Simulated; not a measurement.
# BP monolayer: modes against uniaxial strain along the armchair direction, normal to a, with the width clamped, part 2 of 3

Aim: how do the optical modes of BP monolayer shift and split under this strain?

DFT LDA, scalar-relativistic, plane waves, PAW; PAW set soft_1.

So far: The structure; Relaxation.

## 3. Tight relaxation

Phonons need small forces and stress, so the relaxation is finished with tight tolerances on 12×12×1 k points.

Contents of input.yaml:

```yaml
crystal:
  lattice:
    - [3.1791878035, 0.0, 0.0]
    - [-1.5895939017, 2.7532574012, 0.0]
    - [0.0, 0.0, 23.8]
  atoms:
    - { symbol: B, position: [0.3333333333, 0.6666666667, 0.4201680672] }
    - { symbol: P, position: [0.6666666667, 0.3333333333, 0.4201680672] }
  periodic: [true, true, false]
kpoints:
  mp_grid: { grid: [12, 12, 1] }
hamiltonian:
  xc: lda
  pseudopotentials: { kind: paw, paw: { folder: soft_1 }, xc_functional: pbe }
scf:
  occupations: { method: fixed }
output:
  forces: true
  stress: true
  eigenvalues: true
  write_density: true
  write_potential: true
  elf: true
  volumetric_format: npy
relax:
  adjacent_minimum: "off"
  f_tol: 0.001
  max_steps: 60
  cell: { stress_2d_tol: 0.002 }
```

Started as:

```console
dft run input.yaml --threads 4 --pin off --max-ram 16384MiB --backend cpu --events-out ev --progress --plain --runs-dir out
```

Numbers of over 12 decimals in the logs are rounded to 6 here.

The program printed:

```text
[...]
Crystal: 2 atoms, lattice volume = 208.324 Å³
Basis set: ecut = 420 eV, 4075 PW (Γ)
Bands: 8, of which v1, the nominal top of the filled ones, is band 4 counted from 1 (3 counted from 0)
Symmetry: 12 space group operations
[...]
k-points: 19 of 144 (time reversal used)
[...]
° read free of the cell's end (the report's vacuum.weakly_bound_levels)
--- Relaxed structure (3 steps of the walk, 3 accepted, 1 SCFs on fresh bases) ---
[...]
cell:  # Å, volume = 208.3095 Å³
    - [3.179075, -2.8866431331479794e-11, 0.0]
    - [-1.589538, 2.753160, 0.0]
    - [0.0, 0.0, 23.8]
  atoms:
    - { symbol: B, position: [0.333333, 0.666667, 0.420168] }
    - { symbol: P, position: [0.666667, 0.333333, 0.420168] }
[key lines of the parts left out:]
SCF converged after 8 iterations
Free energy (F): -875.586355 eV
Fermi energy:    -5.265230 eV
P = ½ c Tr σ = 0.0000 N/m
```

It took 5.2 s on 4 threads of Arm Neoverse V1, shared host; peak memory 0.43 GiB; 19 s of CPU time.

Little changed from the start: no atom moved by 0.005 Å and no cell edge by 0.1 %.

This step gave:

```
gap on the k-mesh : 0.8041 eV
area per atom     : 4.376 Å²
```

ELF in the ab plane at fractional z = 0.420, with atoms of B and P within 0.2 Å of it. It is the smooth field of the valence electrons, not physical close to the nuclei.

Ten even steps from '0' (0.00) to '9' (0.95):
```
0024689999864200
1235688888653210
2455554455554222
5665310135665434
8885100158886556
9984000489986568
9984114999974479
9985358999831389
9985589998300389
9865689983000389
8655688730000378
5434566410001466
2222455433334554
1012356788876532
0002468999986420
0012589999985210
```
Columns run along a (3.2 Å), rows up along b (3.2 Å). Atoms in or near the plane, at fractional coordinates: B at (0.33, 0.67), P at (0.67, 0.33).

Electrostatic potential energy in the ab plane at fractional z = 0.420, with atoms of B and P within 0.2 Å of it. With pseudopotentials it is smooth inside the atoms' cores, unlike the true potential.

Values in eV, 16 rows by 16 columns:
```
 -3  -3  -4  -5  -8 -10 -14 -17 -17 -14 -11  -8  -5  -4  -3  -3
 -3  -4  -5  -7 -11 -19 -28 -31 -28 -19 -11  -7  -5  -4  -3  -3
 -5  -5  -7 -11 -24 -39 -45 -45 -39 -24 -11  -7  -5  -5  -5  -5
 -7  -8 -11 -24 -42 -49 -49 -49 -42 -24 -11  -8  -7  -7  -7  -7
-10 -10 -19 -39 -49 -46 -46 -49 -39 -19 -11 -10 -11 -12 -12 -11
-13 -14 -28 -45 -49 -46 -49 -45 -28 -14 -13 -17 -23 -25 -23 -17
-16 -17 -31 -45 -49 -49 -45 -31 -17 -16 -25 -37 -43 -43 -37 -25
-18 -17 -28 -39 -42 -39 -28 -17 -18 -31 -46 -53 -55 -53 -46 -31
-16 -14 -19 -24 -24 -19 -14 -16 -31 -48 -55 -55 -55 -55 -48 -31
-13 -11 -11 -11 -11 -11 -13 -25 -46 -55 -55 -54 -55 -55 -46 -25
-10  -8  -7  -7  -8 -10 -17 -37 -53 -55 -54 -54 -55 -53 -37 -17
 -7  -5  -5  -5  -7 -11 -23 -43 -55 -55 -55 -55 -55 -43 -23 -11
 -5  -4  -4  -5  -7 -12 -25 -43 -53 -55 -55 -53 -43 -25 -12  -7
 -3  -3  -3  -5  -7 -12 -23 -37 -46 -48 -46 -37 -23 -12  -8  -5
 -3  -3  -3  -5  -7 -11 -17 -25 -31 -31 -25 -17 -11  -7  -5  -3
 -3  -3  -3  -5  -7 -10 -13 -16 -18 -16 -13 -10  -7  -5  -3  -3
```
Columns run along a (3.2 Å; values clipped at the 3rd and 97th percentile), rows up along b (3.2 Å). Atoms in or near the plane, at fractional coordinates: B at (0.33, 0.67), P at (0.67, 0.33).

Valence density in the ab plane at fractional z = 0.420, with atoms of B and P within 0.2 Å of it. It is the smooth field of the valence electrons, not physical close to the nuclei.

Values in e/Å³, 16 rows by 16 columns:
```
0.1 0.1 0.2 0.2 0.4 0.6 0.8 1.0 1.0 0.8 0.6 0.4 0.2 0.2 0.1 0.1
0.1 0.2 0.2 0.3 0.5 0.7 0.9 1.0 0.9 0.7 0.5 0.3 0.2 0.2 0.1 0.1
0.2 0.2 0.3 0.5 0.7 0.8 0.9 0.9 0.8 0.7 0.5 0.3 0.2 0.2 0.2 0.2
0.3 0.4 0.5 0.7 0.8 0.7 0.6 0.7 0.8 0.7 0.5 0.4 0.3 0.3 0.3 0.3
0.5 0.6 0.7 0.8 0.7 0.4 0.4 0.7 0.8 0.7 0.6 0.5 0.4 0.4 0.4 0.4
0.7 0.8 0.9 0.9 0.6 0.4 0.6 0.9 0.9 0.8 0.7 0.7 0.6 0.5 0.6 0.7
1.0 1.0 1.0 0.9 0.7 0.7 0.9 1.0 1.0 1.0 0.9 0.8 0.6 0.6 0.8 0.9
1.1 1.0 0.9 0.8 0.8 0.8 0.9 1.0 1.1 1.0 0.9 0.6 0.5 0.6 0.9 1.0
1.0 0.8 0.7 0.7 0.7 0.7 0.8 1.0 1.0 0.9 0.6 0.3 0.3 0.6 0.9 1.0
0.7 0.6 0.5 0.5 0.5 0.6 0.7 0.9 0.9 0.6 0.2 0.1 0.2 0.6 0.9 0.9
0.5 0.4 0.3 0.3 0.4 0.5 0.7 0.8 0.6 0.3 0.1 0.1 0.3 0.6 0.8 0.7
0.3 0.2 0.2 0.2 0.3 0.4 0.6 0.6 0.5 0.3 0.2 0.3 0.5 0.6 0.6 0.4
0.2 0.2 0.2 0.2 0.3 0.4 0.5 0.6 0.6 0.6 0.6 0.6 0.6 0.5 0.4 0.3
0.1 0.1 0.1 0.2 0.3 0.4 0.6 0.8 0.9 0.9 0.9 0.8 0.6 0.4 0.3 0.2
0.1 0.1 0.1 0.2 0.3 0.4 0.7 0.9 1.0 1.0 0.9 0.7 0.4 0.3 0.2 0.1
0.1 0.1 0.1 0.2 0.3 0.5 0.7 1.0 1.1 1.0 0.7 0.5 0.3 0.2 0.1 0.1
```
Columns run along a (3.2 Å), rows up along b (3.2 Å). Atoms in or near the plane, at fractional coordinates: B at (0.33, 0.67), P at (0.67, 0.33).

The forces vanish by symmetry, within the tolerances set.

## 4. Modes at rest

The force constants come from the linear response of the density to a displacement.

The modes at rest are the reference of the series.

input.yaml, the sections that differ from step 3:

```yaml
crystal:
  lattice:
    - [3.1790750675, 0.0, 0.0]
    - [-1.5895375337, 2.753159769, 0.0]
    - [0.0, 0.0, 23.8]
  atoms:
    - { symbol: B, position: [0.3333333333, 0.6666666667, 0.4201680672] }
    - { symbol: P, position: [0.6666666667, 0.3333333333, 0.4201680672] }
  periodic: [true, true, false]
output:
  eigenvalues: true
phonons:
  method: dfpt
# kpoints, hamiltonian, scf: as in step 3
# relax: removed
```

The program printed:

```text
Warning: crystal.symmetry: narrowed to the stabiliser of the run's FFT grids — unitary ops 12 → 6. A phonons.method: dfpt run fills in the rows of the dynamical matrix that it does not solve by its symmetry operations, which is exact only for operations that map its FFT grids onto themselves: filled in by any other, the frequencies could depend on the order in which like atoms are typed, or, by more than the grids' own error, on where the crystal sits among the grids' points. Excluded: 6 operations. The run can therefore solve more perturbations, solve them on more k-points, or both, and cost more. [rest of the remark cut]
[...]
Crystal: 2 atoms, lattice volume = 208.310 Å³
Basis set: ecut = 420 eV, 4075 PW (Γ), exchange–correlation on 48×48×320 points (8 copies of the dense FFT grid, shifted against one another)
Bands: 8, of which v1, the nominal top of the filled ones, is band 4 counted from 1 (3 counted from 0)
Symmetry: 12 space group operations
k-points: 43 of 144 (irreducible under 2 space group operations, time reversal used)
[...]
SCF iter   1: F=—  HF=-876.565697 eV  |F-HF|=—  |Δ(HF+E_count)|=         —  Δρ=3.30e-2  dr2=2.80e0  ethr=3.10e-3  ⟨swp⟩=8.0  Hψ=3260  notcnv=0  defer=78
[...]
SCF iter  10: F=-875.586330 eV  HF=-875.586330 eV  |F-HF|=7.96e-12  |Δ(HF+E_count)|=  1.02e-11  Δρ=7.95e-8  dr2=1.47e-11  ethr=1.25e-12  ⟨swp⟩=8.0  Hψ=1644  notcnv=0
SCF 1 converged in 10 iterations: F = -875.586330 eV  dr2 = 1.47e-11
[...]
DFPT response loops at Γ: preconditioner auto → none (the input reference at scf.mixing.eps_inf says where Resta's filter doesn't serve); β = 0.50; Broyden in place of MSR1
SCF converged after 10 iterations
Free energy (F): -875.586330 eV
[...]
Internal energy: -875.586330 eV  (E = F + TS)
E sigma→0 (E₀):  -875.586330 eV
Fermi energy:    -5.265257 eV
[...]
--- Band table (eV; the first three rows and the last of 43) ---
[...]
° read free of the cell's end (the report's vacuum.weakly_bound_levels)
--- Phonons (Γ-DFPT): 4 representative perturbations + reference, on 43 of 144 k-points (Σ response iterations 15) ---
  ASR residual: 1.404e-4 → 0.000e0 eV/Å²; symmetrization residual: 8.516e-7 eV/Å²
  The last average, over the group as it would stand without the narrowing to the FFT grids, took up to 1.421e-14 eV/Å² of the zone centre's force constants
  ASR residual per site (eV/Å²): 1.40e-4 7.89e-5
  Γ frequencies (cm⁻¹): 0.00 0.00 0.00 317.12 981.01 981.01
  non-analytic LO–TO correction: not included (Born effective charges unavailable; polar crystals: no LO–TO splitting at Γ)
```

Wall time 8.8 s (4 threads); peak memory 0.55 GiB; 33 s of CPU time.

Numbers from this step:

| Property | Result |
| --- | --- |
| sum-rule residual before enforcement | 1.40e-4 eV/Å² |
| point group | -6m2 |
| highest optical mode at the zone centre (no LO-TO term) | 981.0 cm⁻¹ |
| lowest optical zone-centre mode | 317.1 cm⁻¹ |

Without the LO-TO term. Patterns of degenerate modes are one choice out of their space. The modes at Γ (shares of kinetic energy by element, %):

```
mode  frequency (cm⁻¹)  symmetry  B %  P %
   1               0.0  acoustic   26   74
   2               0.0  acoustic   26   74
   3               0.0  acoustic   26   74
   4             317.1      A2''   74   26
   5             981.0        E'   74   26
   6             981.0        E'   74   26
```

Displacements in mode 4 (317.1 cm⁻¹), the largest set to 1:
```
B1   0.00  0.00  1.00
P2   0.00  0.00 -0.35
```

Displacements in mode 5 (981.0 cm⁻¹), the largest set to 1:
```
B1   0.00  1.00  0.00
P2   0.00 -0.35  0.00
```

Before it was imposed, the acoustic sum rule was missed by 1.4e-4 eV/Å². Small misses are needed for a sound result but don't prove that mesh and cutoff are converged. The lowest optical mode is real, 317 cm⁻¹.

## 5. Relaxation of a member: uniaxial strain of +5 % along the armchair direction, normal to a, with the width clamped

The cell takes a uniaxial strain of +5 % along the armchair direction, normal to a, with the width clamped. The cell is held, and the atoms relax in it.

input.yaml, the sections that differ from step 4:

```yaml
crystal:
  lattice:
    - [3.1790750675, 0.0, 0.0]
    - [-1.5895375337, 2.8908177575, 0.0]
    - [0.0, 0.0, 23.8]
  atoms:
    - { symbol: B, position: [0.3346854893, 0.6693709786, 0.4201680672] }
    - { symbol: P, position: [0.6653145107, 0.3306290214, 0.4201680672] }
  periodic: [true, true, false]
scf:
  occupations: { method: gaussian, width: 0.02 }
output:
  forces: true
  stress: true
  eigenvalues: true
relax:
  adjacent_minimum: "off"
  f_tol: 0.001
  max_steps: 60
# kpoints, hamiltonian: as in step 4
# phonons: removed
```

The program printed:

```text
[...]
--- Relaxed structure (5 steps of the walk, 5 accepted, 0 SCFs on fresh bases) ---
  F+E_penalty+E_count = -875.49043529 eV   max|allowed force component| = 5.796e-5 eV/Å
  cell:  # Å, volume = 218.7250 Å³
    - [3.1790750675, -2.7492867484928722e-11, 0.0]
    - [-1.589537533725, 2.890818, 0.0]
    - [0.0, 0.0, 23.8]
  atoms:
    - { symbol: B, position: [0.334892, 0.669783, 0.420168] }
    - { symbol: P, position: [0.665108, 0.330217, 0.420168] }
[key lines of the parts left out:]
SCF converged after 2 iterations
Free energy (F): -875.490435 eV
Fermi energy:    -4.939895 eV
P = ½ c Tr σ = -4.2276 N/m
```

Wall time 11 s (4 threads); peak memory 0.53 GiB.

Hardly anything moved in the relaxation; the energy changed by under 0.2 meV an atom.

Numbers from this step:

* gap on the k-mesh: 0.9177 eV
* area per atom: 4.595 Å²

The largest force component left is 0.060 meV/Å.

## 6. Zone-centre modes of the member: uniaxial strain of +5 % along the armchair direction, normal to a, with the width clamped

The zone-centre modes follow for uniaxial strain of +5 % along the armchair direction, normal to a, with the width clamped.

input.yaml, the sections that differ from step 5:

```yaml
crystal:
  lattice:
    - [3.1790750675, 0.0, 0.0]
    - [-1.5895375337, 2.8908177575, 0.0]
    - [0.0, 0.0, 23.8]
  atoms:
    - { symbol: B, position: [0.3348915259, 0.6697830519, 0.4201680672] }
    - { symbol: P, position: [0.6651084741, 0.3302169481, 0.4201680672] }
  periodic: [true, true, false]
scf:
  occupations: { method: fixed }
output:
  eigenvalues: true
phonons:
  method: dfpt
# kpoints, hamiltonian: as in step 5
# relax: removed
```

The program printed:

```text
[...]
Crystal: 2 atoms, lattice volume = 218.725 Å³
Basis set: ecut = 420 eV, 4335 PW (Γ), exchange–correlation on 48×48×320 points (8 copies of the dense FFT grid, shifted against one another)
Bands: 8, of which v1, the nominal top of the filled ones, is band 4 counted from 1 (3 counted from 0)
Symmetry: 4 space group operations
k-points: 43 of 144 (irreducible under 2 space group operations, time reversal used)
[...]
SCF iter   1: F=—  HF=-876.248120 eV  |F-HF|=—  |Δ(HF+E_count)|=         —  Δρ=2.86e-2  dr2=2.16e0  ethr=3.10e-3  ⟨swp⟩=7.9  Hψ=3208  notcnv=0  defer=81
[...]
SCF iter  10: F=-875.490410 eV  HF=-875.490410 eV  |F-HF|=1.21e-11  |Δ(HF+E_count)|=  1.13e-11  Δρ=7.56e-8  dr2=1.60e-11  ethr=1.25e-12  ⟨swp⟩=7.6  Hψ=1584  notcnv=0
SCF 1 converged in 10 iterations: F = -875.490410 eV  dr2 = 1.60e-11
[...]
SCF converged after 10 iterations
Free energy (F): -875.490410 eV
[...]
Internal energy: -875.490410 eV  (E = F + TS)
E sigma→0 (E₀):  -875.490410 eV
Fermi energy:    -5.398769 eV
[...]
--- Band table (eV; the first three rows and the last of 43) ---
[...]
° read free of the cell's end (the report's vacuum.weakly_bound_levels)
[...]
ASR residual: 1.642e-4 → 0.000e0 eV/Å²; symmetrization residual: 1.241e-6 eV/Å²
[...]
ASR residual per site (eV/Å²): 1.64e-4 8.91e-5
  Γ frequencies (cm⁻¹): 0.00 0.00 0.00 334.71 875.51 909.22
[...]
```

It took 11 s on 4 threads; peak memory 0.55 GiB; 42 s of CPU time.

This step gave:

- sum-rule residual before enforcement: 1.64e-4 eV/Å²
- point group: mm2
- highest optical mode at the zone centre (no LO-TO term): 909.2 cm⁻¹
- lowest optical zone-centre mode: 334.7 cm⁻¹

Without the LO-TO term. Patterns of degenerate modes are one choice out of their space. Modes at Γ, with each element's share of the kinetic energy:

```
mode  frequency (cm⁻¹)  symmetry  B %  P %
   1               0.0  acoustic   26   74
   2               0.0  acoustic   26   74
   3               0.0  acoustic   26   74
   4             334.7        B1   74   26
   5             875.5        A1   74   26
   6             909.2        B2   74   26
```

Displacements in mode 4 (334.7 cm⁻¹), the largest set to 1:
```
B1   0.00  0.00  1.00
P2   0.00  0.00 -0.35
```

Displacements in mode 6 (909.2 cm⁻¹), the largest set to 1:
```
B1   1.00  0.00  0.00
P2  -0.35  0.00  0.00
```

The lowest optical mode is real, 335 cm⁻¹, and the highest lies at 909.2 cm⁻¹.

Between step 4 and this run (strain 5 %) the value for the highest optical mode at the zone centre (no LO-TO term) moves from 981 cm⁻¹ to 909 cm⁻¹ (-7 %).

## 7. A member of the series: uniaxial strain of -3 % along the armchair direction, normal to a, with the width clamped

The cell takes a uniaxial strain of -3 % along the armchair direction, normal to a, with the width clamped. The cell is held, and the atoms relax in it.

input.yaml, the sections that differ from step 6:

```yaml
crystal:
  lattice:
    - [3.1790750675, 0.0, 0.0]
    - [-1.5895375337, 2.6705649759, 0.0]
    - [0.0, 0.0, 23.8]
  atoms:
    - { symbol: B, position: [0.3323556851, 0.6647113703, 0.4201680672] }
    - { symbol: P, position: [0.6676443149, 0.3352886297, 0.4201680672] }
  periodic: [true, true, false]
scf:
  occupations: { method: gaussian, width: 0.02 }
output:
  forces: true
  stress: true
  eigenvalues: true
relax:
  adjacent_minimum: "off"
  f_tol: 0.001
  max_steps: 60
# kpoints, hamiltonian: as in step 6
# phonons: removed
```

The program printed:

```text
[...]
Crystal: 2 atoms, lattice volume = 202.060 Å³
Basis set: ecut = 420 eV, 3927 PW (Γ)
Bands: 8, of which v1, the nominal top of the filled ones, is band 4 counted from 1 (3 counted from 0)
Symmetry: 4 space group operations
[...]
k-points: 43 of 144 (time reversal used)
[...]
--- Relaxed structure (5 steps of the walk, 5 accepted, 0 SCFs on fresh bases) ---
  F+E_penalty+E_count = -875.54753082 eV   max|allowed force component| = 6.587e-5 eV/Å
  cell:  # Å, volume = 202.0603 Å³
    - [3.1790750675, -2.9760320474225495e-11, 0.0]
    - [-1.589537533725, 2.670565, 0.0]
    - [0.0, 0.0, 23.8]
  atoms:
    - { symbol: B, position: [0.331793, 0.663587, 0.420168] }
    - { symbol: P, position: [0.668207, 0.336413, 0.420168] }
[key lines of the parts left out:]
SCF converged after 3 iterations
Free energy (F): -875.547531 eV
Fermi energy:    -4.807441 eV
P = ½ c Tr σ = 3.1758 N/m
```

It took 11 s on 4 threads; peak memory 0.52 GiB; 41 s of CPU time.

Step by step:

```
step  energy less that of the first step (eV)  largest force component (eV/Å)
   1                                   0.0000                          0.1941
   2                                  -0.0004                          0.1118
   3                                  -0.0006                          0.0035
   4                                  -0.0006                          0.0033
   5                                  -0.0006                          0.0001
```

The run keeps the 4 symmetry operations that it works with, so distortions that break them were not tested.

Numbers from this step:

```yaml
gap_on_the_k_mesh: 0.7676 eV
area_per_atom: 4.245 Å²
```

The largest force component left is 0.072 meV/Å.

(Part 2 of 3 ends here.)

[Logs are printed without paths, hosts, clocks, repeated set-up lines and the standing remarks that a program may print on its own settings, such as how far it seeks lower states.]

[Hosts, paths, dates, database ids (printed as entryN), source tags and the programs' standing remarks are cut or masked in the printed files.]
